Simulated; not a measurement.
# Minibands of KF/MgSe superlattices, part 5 of 5

Wanted: band edges and complex bands along the stacking of KF/MgSe. The crystals are KF rock salt(001) and MgSe rock salt(001), on a common net of side 3.833 Å (+0.0 % and -1.6 % against typed lattice constants near PBE's). Layer spacings come from each crystal relaxed along the normal on that net, and the joins take the mean spacing. The stacks are then relaxed. The first steps treat the bulk crystals alone. LDA has lattice constants of its own, so the true strain differs.

LDA DFT, plane waves, PAW files (the session's first sound run).

So far, gap on path (eV): step 3 (band edges, strain 0.0001, crystal KF rock salt(001)) 5.81; step 5 (band edges, strain -0.0162, crystal MgSe rock salt(001)) 1.66; step 7 (band edges of the superlattice, atomic layers of each crystal 2×2) 1.64; step 10 (band edges of the superlattice, atomic layers of each crystal 3×1) 2.18; step 13 (band edges of the superlattice, atomic layers of each crystal 4×4) 1.05.

### 15. The same cell, other settings

This step: LDA DFT, plane waves, PAW files; complex bands by layer matching along the plane's normal; changed: output.transmission.e_range = [-1, 1], output.transmission.de = 0.02, output.transmission.temperature = 150.0.

This run repeats an earlier one, its twin (the minibands run), with three settings changed (output.transmission.e_range, output.transmission.de, output.transmission.temperature; files written aside). It is meant to test what the energy window and step decide and how the leads' temperature enters.

input.yaml reads:

```yaml
crystal:
  lattice:
    - [3.833, 0.0, 0.0]
    - [0.0, 3.833, 0.0]
    - [0.0, 0.0, 20.9018405064]
  atoms:
    - { symbol: F, position: [0.0, 0.0, -0.0106284736] }
    - { symbol: K, position: [0.5, 0.5, 0.0058114185] }
    - { symbol: F, position: [0.5, 0.5, 0.1257852168] }
    - { symbol: K, position: [0.0, 0.0, 0.1190765787] }
    - { symbol: F, position: [0.0, 0.0, 0.2386634966] }
    - { symbol: K, position: [0.5, 0.5, 0.2453721347] }
    - { symbol: F, position: [0.5, 0.5, 0.375077187] }
    - { symbol: K, position: [0.0, 0.0, 0.3586372949] }
    - { symbol: Se, position: [0.0, 0.0, 0.4946295202] }
    - { symbol: Mg, position: [0.5, 0.5, 0.4837550657] }
    - { symbol: Se, position: [0.5, 0.5, 0.6160435774] }
    - { symbol: Mg, position: [0.0, 0.0, 0.6211701488] }
    - { symbol: Se, position: [0.0, 0.0, 0.748405136] }
    - { symbol: Mg, position: [0.5, 0.5, 0.7432785646] }
    - { symbol: Se, position: [0.5, 0.5, 0.8698191932] }
    - { symbol: Mg, position: [0.0, 0.0, 0.8806936477] }
kpoints:
  mp_grid: { grid: [6, 6, 2] }
scf:
  occupations: { method: fixed }
  max_iter: 120
hamiltonian:
  xc: lda
output:
  eigenvalues: true
  transmission:
    leads: [[0, 0]]
    kpoints: [[0.0, 0.0], [-0.112, 0.0]]
    e_range: [-1, 1]
    de: 0.02
    temperature: 150.0
```

Started as:

```sh
$ dft run input.yaml --threads 4 --pin off --max-ram 10240MiB --backend cpu --events-out ev --progress --plain --runs-dir out
```

Numbers of over 12 decimals in the logs are rounded to 6 here.

The log of the run:

```text
[...]
Crystal: 16 atoms, lattice volume = 307.088 Å³
Basis set: ecut = 420 eV, 5997 PW (Γ)
Bands: 101, of which v1, the nominal top of the filled ones, is band 84 counted from 1 (83 counted from 0)
Symmetry: 16 space group operations
[...]
k-points: 20 of 72
[...]
SCF iter   1: F=—  HF=-38320.246622 eV  |F-HF|=—  |Δ(HF+E_count)|=         —  Δρ=1.28e-2  dr2=4.44e-1  ethr=1.77e-3  ⟨swp⟩=4.9  Hψ=6242  notcnv=0  defer=269
[...]
SCF iter   9: F=-38320.101718 eV  HF=-38320.101718 eV  |F-HF|=1.34e-8  |Δ(HF+E_count)|=   9.83e-8  Δρ=2.95e-6  dr2=3.53e-8  ethr=5.95e-11  ⟨swp⟩=13.7  Hψ=10757  notcnv=0
SCF 1 converged in 9 iterations: F = -38320.101718 eV  dr2 = 3.53e-8
[...]
transmission: 27 of 54 steps passed
transmission: 54 of 54 steps passed
SCF converged after 9 iterations
Free energy (F): -38320.101718 eV
[...]
Internal energy: -38320.101718 eV  (E = F + TS)
E sigma→0 (E₀):  -38320.101718 eV
Fermi energy:    6.969605 eV
[...]
--- Band table (eV; the first three rows and the last of 20) ---
  k-point 0: bands = [... 80 lower, 6.3270, 6.3270, 6.9696, 6.9696, 8.0252, 9.0196, 9.3150, 9.3746, ... 13 higher]
  k-point 1: bands = [... 80 lower, 6.3271, 6.3271, 6.9695, 6.9695, 8.0891, 8.7812, 9.3732, 9.7175, ... 13 higher]
  k-point 2: bands = [... 80 lower, 6.3471, 6.3932, 6.7348, 6.9686, 8.5439, 9.3637, 9.9432, 10.0764, ... 13 higher]
  k-point 19: bands = [... 80 lower, 5.0209, 5.0209, 5.3345, 5.3345, 9.0822, 9.0822, 10.1080, 10.1080, ... 13 higher]
--- Transmission ---
  basis      : 137 plane waves across, 27 finite elements along
  points     : 2, as listed
[...]
channels       : 0.000000e0 a spin
    conductance    : none, crystal 0 has no channel at the energies, or these end too early or step too widely for 150 K: set another output.transmission.e_range or a lower de, or, where they end at an eighth of basis.ecutwfc, a higher one
    slowest decay  : 0.1981 /Å at (0.0000, 0.0000)
```

Wall time 34 s (4 threads of Arm Neoverse V1, shared host); peak memory 1.1 GiB; 2 min of CPU time.

Numbers from this step:

- decay constant at the filling level, zone centre: 0.1981 Å⁻¹
- decay constant at the filling level, slowest listed point: 0.1981 Å⁻¹

Lower lead, k parallel (0, 0); values up to 0.8622 1/Å, a degenerate pair printed once or twice; energies at which all values exceed this have no row. The Im kz of the slowest decaying states by energy, zero at the highest filled level on the SCF mesh:

| energy (eV) | decay 1 (Å⁻¹) | decay 2 (Å⁻¹) | decay 3 (Å⁻¹) | decay 4 (Å⁻¹) |
| --- | --- | --- | --- | --- |
| -1.000 | 0.196 | 0.450 | 0.594 | - |
| -0.900 | 0.180 | 0.444 | 0.590 | - |
| -0.800 | 0.151 | 0.425 | 0.585 | - |
| -0.700 | 0.0205 | 0.379 | 0.580 | - |
| -0.600 | 0.141 | 0.364 | 0.575 | - |
| -0.500 | 0.176 | 0.418 | 0.570 | - |
| -0.400 | 0.195 | 0.437 | 0.565 | - |
| -0.300 | 0.206 | 0.443 | 0.559 | - |
| -0.200 | 0.214 | 0.438 | 0.554 | - |
| -0.100 | 0.218 | 0.416 | 0.548 | - |
| 0.000 | 0.108 | 0.220 | 0.542 | - |
| 0.100 | 0.220 | 0.432 | 0.536 | - |
| 0.200 | 0.218 | 0.471 | 0.530 | - |
| 0.300 | 0.214 | 0.495 | 0.523 | - |
| 0.400 | 0.208 | 0.513 | 0.516 | - |
| 0.500 | 0.200 | 0.509 | 0.526 | - |
| 0.600 | 0.189 | 0.502 | 0.537 | - |
| 0.700 | 0.175 | 0.495 | 0.546 | - |
| 0.800 | 0.157 | 0.487 | 0.554 | 0.850 |
| 0.900 | 0.131 | 0.480 | 0.560 | 0.832 |
| 1.000 | 0.0861 | 0.472 | 0.565 | 0.815 |

Lower lead, k parallel (-0.112, 0); values up to 0.8622 1/Å, a degenerate pair printed once or twice; energies at which all values exceed this have no row. Table of Im kz of the slowest decaying states by energy, zero at the highest filled level on the SCF mesh:

| energy (eV) | decay 1 (Å⁻¹) | decay 2 (Å⁻¹) | decay 3 (Å⁻¹) | decay 4 (Å⁻¹) |
| --- | --- | --- | --- | --- |
| -1.000 | 0.231 | 0.373 | 0.452 | 0.706 |
| -0.900 | 0.239 | 0.379 | 0.450 | 0.697 |
| -0.800 | 0.238 | 0.383 | 0.436 | 0.689 |
| -0.700 | 0.229 | 0.385 | 0.404 | 0.680 |
| -0.600 | 0.205 | 0.303 | 0.385 | 0.671 |
| -0.500 | 0.129 | 0.385 | 0.412 | 0.662 |
| -0.400 | 0.157 | 0.385 | 0.437 | 0.653 |
| -0.300 | 0.143 | 0.385 | 0.445 | 0.644 |
| -0.200 | 0.199 | 0.387 | 0.442 | 0.635 |
| -0.100 | 0.259 | 0.391 | 0.422 | 0.626 |
| 0.000 | 0.237 | 0.289 | 0.398 | 0.617 |
| 0.100 | 0.305 | 0.408 | 0.438 | 0.608 |
| 0.200 | 0.313 | 0.419 | 0.478 | 0.599 |
| 0.300 | 0.314 | 0.431 | 0.503 | 0.589 |
| 0.400 | 0.312 | 0.443 | 0.521 | 0.580 |
| 0.500 | 0.308 | 0.454 | 0.535 | 0.571 |
| 0.600 | 0.301 | 0.464 | 0.546 | 0.561 |
| 0.700 | 0.291 | 0.473 | 0.552 | 0.556 |
| 0.800 | 0.280 | 0.481 | 0.542 | 0.564 |
| 0.900 | 0.265 | 0.488 | 0.533 | 0.570 |
| 1.000 | 0.247 | 0.494 | 0.523 | 0.576 |

The least decay constant is 0.198 Å⁻¹ against 0.196 Å⁻¹ in the twin: a change of +1 %.

### 16. What came out

| Property | Result |
| --- | --- |
| gap, 2+2 layers | 1.64 eV |
| gap, 3+1 layers | 2.18 eV |
| gap, 4+4 layers | 1.05 eV |
| least decay at +0.81 eV, listed points, 2+2 layers | 0.238 Å⁻¹ |
| least decay at +1.09 eV, listed points, 3+1 layers | 0.294 Å⁻¹ |
| least decay at +0.54 eV, listed points, 4+4 layers | 0.196 Å⁻¹ |

What this shows: The gap is smallest for 4+4 layers and largest for 3+1, a spread of 1.1 eV (1.05 to 2.18 eV). Both layers differ between these two. A semilocal functional narrows gaps.

[Logs are printed without paths, hosts, clocks, repeated set-up lines and the standing remarks that a program may print on its own settings, such as how far it seeks lower states.]

[Hosts, paths, dates, database ids (printed as entryN), source tags and the programs' standing remarks are cut or masked in the printed files.]
